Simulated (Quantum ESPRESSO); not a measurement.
# The (110) face of zinc-blende ZnS (10-atom slab): surface electronic structure, part 2 of 5

Aim: the bands that angle-resolved photoemission would see on the (110) face of zinc-blende ZnS (10-atom slab), and the vacuum level.

Quantum ESPRESSO 7.5; DFT, PBEsol, plane waves, ultrasoft GBRV pseudopotentials, scalar-relativistic.

So far: The starting structure; Relaxation.

## (3) Self-consistent run

The self-consistent run comes first.

scf.in

```
&control
  calculation = 'scf'
  prefix = 'pes'
  outdir = './tmp'
  pseudo_dir = './pp'
  tprnfor = .true.
/
&system
  ibrav = 0
  nat = 10
  ntyp = 2
  ecutwfc = 40.0
  ecutrho = 200.0
  occupations = 'smearing'
  nbnd = 78
  smearing = 'fd'
  degauss = 0.00147
/
&electrons
  conv_thr = 6e-08
  mixing_beta = 0.3
  electron_maxstep = 120
  mixing_mode = 'local-TF'
/
ATOMIC_SPECIES
S 32.0600 s_pbesol_v1.4.uspp.F.UPF
Zn 65.3800 zn_pbesol_v1.uspp.F.UPF
CELL_PARAMETERS angstrom
 3.824740460 0.000000000 0.000000000
 0.000000000 5.409001500 0.000000000
 0.000000000 0.000000000 21.949481740
ATOMIC_POSITIONS crystal
S 0.500000000 0.259494120 0.676596890
Zn 0.000000000 0.064948620 0.651319580
Zn 0.500000000 0.493274230 0.588773520
S 1.000000000 0.741510200 0.585040570
Zn 0.000000000 0.000000000 0.500000000
S 0.500000000 0.250000000 0.500000000
Zn 0.500000000 0.493274230 0.411226480
S 1.000000000 0.741510200 0.414959430
Zn 0.000000000 0.064948620 0.348680420
S 0.500000000 0.259494120 0.323403110
K_POINTS automatic
8 6 1 0 0 0
```

Run with:

```console
> OMP_NUM_THREADS=1 mpirun -n 4 pw.x -nk 4 -in scf.in > scf.out
```

The program printed:

```text
[banner, memory and clock lines left out]
Program PWSCF v.7.5 starts

          URL

     Message from routine setup:
     using ibrav=0 with symmetry is DISCOURAGED, use correct ibrav instead

     G-vector sticks info

     bravais-lattice index     =            0
     lattice parameter (alat)  =       7.2277  a.u.
     unit-cell volume          =    3064.3611 (a.u.)^3
     number of atoms/cell      =           10
     number of atomic types    =            2
     number of electrons       =       130.00
     number of Kohn-Sham states=           78
     kinetic-energy cutoff     =      40.0000  Ry
     charge density cutoff     =     200.0000  Ry
     scf convergence threshold =      6.0E-08
     mixing beta               =       0.3000
     number of iterations used =            8  local-TF  mixing
     Exchange-correlation= SLA  PW   PSX  PSC
                           (   1   4  10   8   0   0   0)

     celldm(1)=   7.227712  celldm(2)=   0.000000  celldm(3)=   0.000000
     celldm(4)=   0.000000  celldm(5)=   0.000000  celldm(6)=   0.000000

     crystal axes: (cart. coord. in units of alat)
               a(1) = (   1.000000   0.000000   0.000000 )
               a(2) = (   0.000000   1.414214   0.000000 )
               a(3) = (   0.000000   0.000000   5.738816 )

     reciprocal axes: (cart. coord. in units 2 pi/alat)
               b(1) = (  1.000000  0.000000  0.000000 )
               b(2) = (  0.000000  0.707107  0.000000 )
               b(3) = (  0.000000  0.000000  0.174252 )

     PseudoPot. # 1 for S  read from file:
     ./pp/s_pbesol_v1.4.uspp.F.UPF
     Pseudo is Ultrasoft + core correction, Zval =  6.0
     Generated by new atomic code, or converted to UPF format
     Using radial grid of  907 points,  6 beta functions with:
                l(1) =   0
                l(2) =   0
                l(3) =   1
                l(4) =   1
                l(5) =   2
                l(6) =   2
     Q(r) pseudized with  8 coefficients,  rinner =    1.300   1.300   1.300
                                                       1.300   1.300

     PseudoPot. # 2 for Zn read from file:
     ./pp/zn_pbesol_v1.uspp.F.UPF
     Pseudo is Ultrasoft, Zval = 20.0
     Generated by new atomic code, or converted to UPF format
     Using radial grid of  943 points,  6 beta functions with:
                l(1) =   0
                l(2) =   0
                l(3) =   1
                l(4) =   1
                l(5) =   2
                l(6) =   2
     Q(r) pseudized with  8 coefficients,  rinner =    1.100   1.100   1.100
                                                       1.100   1.100

     atomic species   valence    mass     pseudopotential
     S                 6.00    32.06000     S ( 1.00)
     Zn               20.00    65.38000     Zn( 1.00)

      4 Sym. Ops. (no inversion) found

   Cartesian axes

     site n.     atom                  positions (alat units)
         1        S      tau(   1) = (   0.5000000   0.3669802   3.8828651  )
         2        Zn     tau(   2) = (   0.0000000   0.0918512   3.7378032  )
         3        Zn     tau(   3) = (   0.5000000   0.6975953   3.3788629  )
         4        S      tau(   4) = (   1.0000000   1.0486541   3.3574402  )
         5        Zn     tau(   5) = (   0.0000000   0.0000000   2.8694080  )
         6        S      tau(   6) = (   0.5000000   0.3535535   2.8694080  )
         7        Zn     tau(   7) = (   0.5000000   0.6975953   2.3599531  )
         8        S      tau(   8) = (   1.0000000   1.0486541   2.3813758  )
         9        Zn     tau(   9) = (   0.0000000   0.0918512   2.0010128  )
        10        S      tau(  10) = (   0.5000000   0.3669802   1.8559509  )

     number of k points=    20  Fermi-Dirac smearing, width (Ry)=  0.0015
                       cart. coord. in units 2pi/alat
        k(    1) = (   0.0000000   0.0000000   0.0000000), wk =   0.0416667
        k(    2) = (   0.0000000   0.1178511   0.0000000), wk =   0.0833333
        k(    3) = (   0.0000000   0.2357022   0.0000000), wk =   0.0833333
        k(    4) = (   0.0000000  -0.3535533   0.0000000), wk =   0.0416667
        k(    5) = (   0.1250000   0.0000000   0.0000000), wk =   0.0833333
        k(    6) = (   0.1250000   0.1178511   0.0000000), wk =   0.1666667
        k(    7) = (   0.1250000   0.2357022   0.0000000), wk =   0.1666667
        k(    8) = (   0.1250000  -0.3535533   0.0000000), wk =   0.0833333
        k(    9) = (   0.2500000   0.0000000   0.0000000), wk =   0.0833333
        k(   10) = (   0.2500000   0.1178511   0.0000000), wk =   0.1666667
        k(   11) = (   0.2500000   0.2357022   0.0000000), wk =   0.1666667
        k(   12) = (   0.2500000  -0.3535533   0.0000000), wk =   0.0833333
        k(   13) = (   0.3750000   0.0000000   0.0000000), wk =   0.0833333
        k(   14) = (   0.3750000   0.1178511   0.0000000), wk =   0.1666667
        k(   15) = (   0.3750000   0.2357022   0.0000000), wk =   0.1666667
        k(   16) = (   0.3750000  -0.3535533   0.0000000), wk =   0.0833333
        k(   17) = (  -0.5000000   0.0000000   0.0000000), wk =   0.0416667
        k(   18) = (  -0.5000000   0.1178511   0.0000000), wk =   0.0833333
        k(   19) = (  -0.5000000   0.2357022   0.0000000), wk =   0.0833333
        k(   20) = (  -0.5000000  -0.3535533   0.0000000), wk =   0.0416667

     Dense  grid:   146209 G-vectors     FFT dimensions: (  36,  48, 192)

     Smooth grid:   104855 G-vectors     FFT dimensions: (  30,  45, 180)

     Initial potential from superposition of free atoms

     starting charge     129.9992, renormalised to     130.0000

     negative rho (up, down):  1.172E-03 0.000E+00
     Starting wfcs are   85 randomized atomic wfcs

     per-process dynamical memory:   198.3 Mb

     Self-consistent Calculation

     iteration #  1     ecut=    40.00 Ry     beta= 0.30
     Davidson diagonalization with overlap
     ethr =  1.00E-02,  avg # of iterations =  4.8

     Threshold (ethr) on eigenvalues was too large:
     Diagonalizing with lowered threshold

     Davidson diagonalization with overlap
     ethr =  4.49E-04,  avg # of iterations =  5.8

     negative rho (up, down):  7.841E-04 0.000E+00

     total energy              =   -2426.84364596 Ry
     estimated scf accuracy    <       0.58863508 Ry

     iteration #  2     ecut=    40.00 Ry     beta= 0.30
     Davidson diagonalization with overlap
     ethr =  4.53E-04,  avg # of iterations =  1.2

     negative rho (up, down):  4.088E-04 0.000E+00

     total energy              =   -2426.69460677 Ry
     estimated scf accuracy    <       0.32682969 Ry

[...]
ethr =  1.97E-10,  avg # of iterations =  2.0

     negative rho (up, down):  1.172E-03 0.000E+00

     End of self-consistent calculation

          k = 0.0000 0.0000 0.0000 ( 13121 PWs)   bands (ev):

  -125.2423-125.2423-125.2126-125.0967-125.0967 -79.6531 -79.6531 -79.5538
   -79.5417 -79.5417 -79.5371 -79.5344 -79.5169 -79.5169 -79.4432 -79.4432
   -79.4239 -79.4239 -79.4114 -79.4113 -13.6344 -13.1864 -12.6128 -12.3442
   -12.3196  -7.1078  -7.0238  -7.0106  -7.0033  -6.9189  -6.9030  -6.8582
    -6.8276  -6.7788  -6.7237  -6.6644  -6.6221  -6.6133  -6.5523  -6.5467
    -6.5217  -6.5036  -6.5027  -6.4628  -6.4620  -6.3880  -6.3609  -6.3522
    -6.2233  -6.1447  -5.1123  -4.6345  -4.0817  -3.7600  -2.9269  -2.8327
    -2.7274  -2.2584  -2.1969  -1.7556  -1.3830  -0.8755  -0.7806  -0.7761
    -0.5818   1.8028   2.7643   2.8032   3.5350   3.5485   4.1118   4.6552
     4.8589   5.2944   5.4523   5.7263   5.8687   5.8743

          k = 0.0000 0.1179 0.0000 ( 13119 PWs)   bands (ev):

  -125.2423-125.2423-125.2126-125.0967-125.0967 -79.6531 -79.6531 -79.5538
   -79.5417 -79.5417 -79.5371 -79.5344 -79.5169 -79.5169 -79.4432 -79.4432
   -79.4239 -79.4239 -79.4114 -79.4113 -13.5677 -13.1453 -12.6426 -12.4000
   -12.3627  -7.1106  -7.0084  -6.9998  -6.9982  -6.9027  -6.9011  -6.8633
    -6.8298  -6.7745  -6.7046  -6.7035  -6.6484  -6.6274  -6.5383  -6.5317
    -6.5303  -6.4988  -6.4974  -6.4645  -6.4631  -6.3800  -6.3700  -6.3509
    -6.2363  -6.2142  -4.9989  -4.9838  -4.2370  -3.3979  -2.8963  -2.8612
    -2.6040  -2.1073  -2.0241  -1.6925  -1.3768  -0.9741  -0.8758  -0.8194
    -0.7598   2.2077   2.7472   2.9156   3.3874   3.5436   4.0562   4.4432
     4.9101   5.3896   5.4149   5.9908   6.0518   6.0981

          k = 0.0000 0.2357 0.0000 ( 13112 PWs)   bands (ev):

  -125.2423-125.2423-125.2126-125.0967-125.0967 -79.6531 -79.6531 -79.5538
[...]
4.7897   5.6085   5.6224   5.8929   6.2245   6.4158

          k = 0.0000-0.3536 0.0000 ( 13068 PWs)   bands (ev):

  -125.2423-125.2423-125.2126-125.0967-125.0967 -79.6531 -79.6531 -79.5538
[...]
4.7377   5.7107   5.7728   6.1868   6.2491   6.2915

          k = 0.1250 0.0000 0.0000 ( 13131 PWs)   bands (ev):

  -125.2423-125.2423-125.2126-125.0967-125.0967 -79.6531 -79.6531 -79.5538
[...]
4.8292   5.1792   5.2683   5.5102   5.7581   6.0967

          k = 0.1250 0.1179 0.0000 ( 13114 PWs)   bands (ev):

  -125.2423-125.2423-125.2126-125.0967-125.0967 -79.6531 -79.6531 -79.5538
[...]
5.0420   5.3618   5.4678   5.7683   5.9358   5.9925

          k = 0.1250 0.2357 0.0000 ( 13083 PWs)   bands (ev):

  -125.2423-125.2423-125.2126-125.0967-125.0967 -79.6531 -79.6531 -79.5538
[...]
5.0289   5.6828   5.7120   5.9490   6.0866   6.2338

          k = 0.1250-0.3536 0.0000 ( 13066 PWs)   bands (ev):

  -125.2423-125.2423-125.2126-125.0967-125.0967 -79.6531 -79.6531 -79.5538
[...]
4.9122   5.6775   5.8369   5.9734   6.1335   6.2986

          k = 0.2500 0.0000 0.0000 ( 13071 PWs)   bands (ev):

  -125.2423-125.2423-125.2126-125.0967-125.0967 -79.6531 -79.6531 -79.5538
[...]
5.0020   5.3784   5.4706   5.7419   5.9836   6.2969

          k = 0.2500 0.1179 0.0000 ( 13066 PWs)   bands (ev):

  -125.2423-125.2423-125.2126-125.0967-125.0967 -79.6531 -79.6531 -79.5538
[...]
5.0621   5.4085   5.6828   5.9155   6.1196   6.4002

          k = 0.2500 0.2357 0.0000 ( 13088 PWs)   bands (ev):

  -125.2423-125.2423-125.2126-125.0967-125.0967 -79.6531 -79.6531 -79.5538
[...]
5.5377   5.7450   5.9643   6.1961   6.2555   6.3410

          k = 0.2500-0.3536 0.0000 ( 13082 PWs)   bands (ev):

  -125.2423-125.2423-125.2126-125.0967-125.0967 -79.6531 -79.6531 -79.5538
[...]
5.5134   5.7092   6.0503   6.2549   6.5212   6.5908

          k = 0.3750 0.0000 0.0000 ( 13068 PWs)   bands (ev):

  -125.2423-125.2423-125.2126-125.0967-125.0967 -79.6531 -79.6531 -79.5538
[...]
4.8409   5.1213   5.6941   6.3088   6.3922   6.5498

          k = 0.3750 0.1179 0.0000 ( 13095 PWs)   bands (ev):

  -125.2423-125.2423-125.2126-125.0967-125.0967 -79.6531 -79.6531 -79.5538
[...]
4.8090   5.3414   6.0818   6.4520   6.4742   6.6910

          k = 0.3750 0.2357 0.0000 ( 13080 PWs)   bands (ev):

  -125.2423-125.2423-125.2126-125.0967-125.0967 -79.6531 -79.6531 -79.5538
[...]
5.2565   5.9030   6.3436   6.4171   6.6934   6.7059

          k = 0.3750-0.3536 0.0000 ( 13126 PWs)   bands (ev):

  -125.2423-125.2423-125.2126-125.0967-125.0967 -79.6531 -79.6531 -79.5538
[...]
5.6292   5.8096   6.1836   6.3578   6.4358   6.6129

          k =-0.5000 0.0000 0.0000 ( 13082 PWs)   bands (ev):

  -125.2423-125.2423-125.2126-125.0967-125.0967 -79.6531 -79.6531 -79.5538
[...]
4.5531   5.1369   5.9593   6.0026   6.4518   6.8276

          k =-0.5000 0.1179 0.0000 ( 13076 PWs)   bands (ev):

  -125.2423-125.2423-125.2126-125.0967-125.0967 -79.6531 -79.6531 -79.5538
[...]
4.3719   5.4886   6.1556   6.1737   6.9458   7.2481

          k =-0.5000 0.2357 0.0000 ( 13080 PWs)   bands (ev):

  -125.2423-125.2423-125.2126-125.0967-125.0967 -79.6531 -79.6531 -79.5538
[...]
4.8506   6.0370   6.0920   6.5941   7.0427   7.3499

          k =-0.5000-0.3536 0.0000 ( 13164 PWs)   bands (ev):

  -125.2423-125.2423-125.2126-125.0967-125.0967 -79.6531 -79.6531 -79.5538
   -79.5417 -79.5417 -79.5371 -79.5344 -79.5170 -79.5170 -79.4432 -79.4432
   -79.4239 -79.4239 -79.4114 -79.4113 -12.8360 -12.6532 -12.6231 -12.1248
   -12.0869  -6.9305  -6.8577  -6.8556  -6.8342  -6.8091  -6.7783  -6.7606
    -6.7548  -6.7496  -6.7386  -6.6269  -6.5732  -6.5397  -6.5383  -6.4925
    -6.4823  -6.4564  -6.4440  -6.3628  -6.3584  -6.2724  -6.2464  -6.1963
    -6.1210  -6.0832  -5.9447  -5.6123  -5.2836  -5.1715  -4.6715  -3.2171
    -3.2148  -2.9004  -2.7542  -2.0983  -2.0172  -2.0130  -1.7508  -1.2932
    -1.1825   2.7466   3.4817   3.5652   4.3379   4.3680   4.8380   4.9820
     5.3697   5.8968   6.0275   6.6002   6.7180   6.7415

     the Fermi energy is     1.3159 ev

!    total energy              =   -2426.75519964 Ry
     estimated scf accuracy    <       0.00000005 Ry
     smearing contrib. (-TS)   =      -0.00000000 Ry
     internal energy E=F+TS    =   -2426.75519964 Ry

     The total energy is F=E-TS. E is the sum of the following terms:
     one-electron contribution =   -9458.14626823 Ry
     hartree contribution      =    4727.91594997 Ry
     xc contribution           =    -250.53297847 Ry
     ewald contribution        =    2554.00809709 Ry

     convergence has been achieved in  13 iterations

     negative rho (up, down):  1.172E-03 0.000E+00

     Forces acting on atoms (cartesian axes, Ry/au):

     atom    1 type  1   force =     0.00000000   -0.00032836    0.00084921
     atom    2 type  2   force =     0.00000000   -0.00028594   -0.00083432
     atom    3 type  2   force =     0.00000000    0.00142900    0.00047680
     atom    4 type  1   force =     0.00000000    0.00125586    0.00146779
     atom    5 type  2   force =     0.00000000   -0.00196609    0.00000000
     atom    6 type  1   force =     0.00000000   -0.00217504    0.00000000
     atom    7 type  2   force =     0.00000000    0.00142900   -0.00047680
     atom    8 type  1   force =     0.00000000    0.00125586   -0.00146779
     atom    9 type  2   force =     0.00000000   -0.00028594    0.00083432
     atom   10 type  1   force =     0.00000000   -0.00032836   -0.00084921

     Total force =     0.004880     Total SCF correction =     0.000661
     SCF correction compared to forces is large: reduce conv_thr to get better values

     XML data file, charge density, pseudopotentials, collected wavefunctions

                                        0.00s GPU  (     335 calls)
```

Wall time 2 min (4 MPI ranks of Intel Xeon 6975P-C (Granite Rapids), shared host); 7.8 min of CPU time.

This step gave:

```
free energy       : -33017.6865 eV
Fermi energy      : 1.316 eV
gap on the k-mesh : 2.385 eV
```

## (4) Planar potential and vacuum level

pp.x writes the bare plus Hartree potential and average.x takes its planar mean, whose flat part in the vacuum is the vacuum level.

pp.in

```
&inputpp
  prefix = 'pes'
  outdir = './tmp'
  filplot = 'v.dat'
  plot_num = 11
/
```

average.in

```
1
v.dat
1.0
400
3
3.779
```

Run with:

```console
> OMP_NUM_THREADS=1 pp.x -in pp.in > pp.out
> OMP_NUM_THREADS=1 average.x < average.in > average.out
```

The program printed:

```text
[banner, memory and clock lines left out]
Program POST-PROC v.7.5 starts

          URL

     ./tmp/pes.save/

     IMPORTANT: XC functional enforced from input :
     Exchange-correlation= PBESOL
                           (   1   4  10   8   0   0   0)
     Any further DFT definition will be discarded
     Please, verify this is what you really want

     G-vector sticks info

     negative rho (up, down):  1.172E-03 0.000E+00

     Calling punch_plot, plot_num =  11
     Writing data to file  v.dat
     Message from routine chdens:
     namelist plot not found or invalid, exiting
```

It took 3.9 s on 1 MPI rank.

Numbers from this step:

```yaml
ionisation_potential_upper_face: 6.089 eV
upper_vacuum_level_less_the_lowest_empty_level_kohn_sham_affinity: 3.705 eV
ionisation_potential_lower_face: 6.089 eV
```

From the valence-band maximum. Planar mean, electrostatic potential against z:

z (Å), planar mean, electrostatic potential (eV) and a bar from the least value:
```
      0.0       6.09 ##############################
      0.5       6.09 ##############################
      1.0       6.09 ##############################
      1.5       6.09 ##############################
      2.0       6.09 ##############################
      2.5       6.09 ##############################
      3.0       6.09 ##############################
      3.5       6.09 ##############################
      4.0       6.09 ##############################
      4.5       6.08 ##############################
      5.0       6.05 ##############################
      5.5       5.90 ##############################
      6.0       5.23 ############################
      6.5       2.20 ######################
      7.0      -4.31 ########
      7.5      -5.09 ######
      8.0      -1.51 ##############
      8.5      -2.52 ############
      9.0      -8.17 
      9.5      -4.01 #########
     10.0       1.48 ####################
     10.5      -2.98 ###########
     11.0      -7.94 
     11.5      -2.16 #############
     12.0       1.38 ####################
     12.5      -4.85 #######
     13.0      -7.92 #
     13.5      -1.97 #############
     14.0      -1.77 #############
     14.5      -5.42 ######
     15.0      -3.74 #########
     15.5       2.73 #######################
     16.0       5.35 ############################
     16.5       5.93 ##############################
     17.0       6.05 ##############################
     17.5       6.08 ##############################
     18.0       6.09 ##############################
     18.5       6.09 ##############################
     19.0       6.09 ##############################
     19.5       6.09 ##############################
     20.0       6.09 ##############################
     20.5       6.09 ##############################
     21.0       6.09 ##############################
     21.5       6.09 ##############################
```

(Continued in part 3 of 5.)

[Logs are printed without paths, hosts, clocks, repeated set-up lines and the standing remarks that a program may print on its own settings, such as how far it seeks lower states.]

[Hosts, paths, dates, database ids (printed as entryN), source tags and the programs' standing remarks are cut or masked in the printed files.]

[Maps of the electrostatic potential energy from the unnamed code leave out the sawtooth potential of an applied field or a dipole correction, so their vacuum need not be flat; work functions include it.]
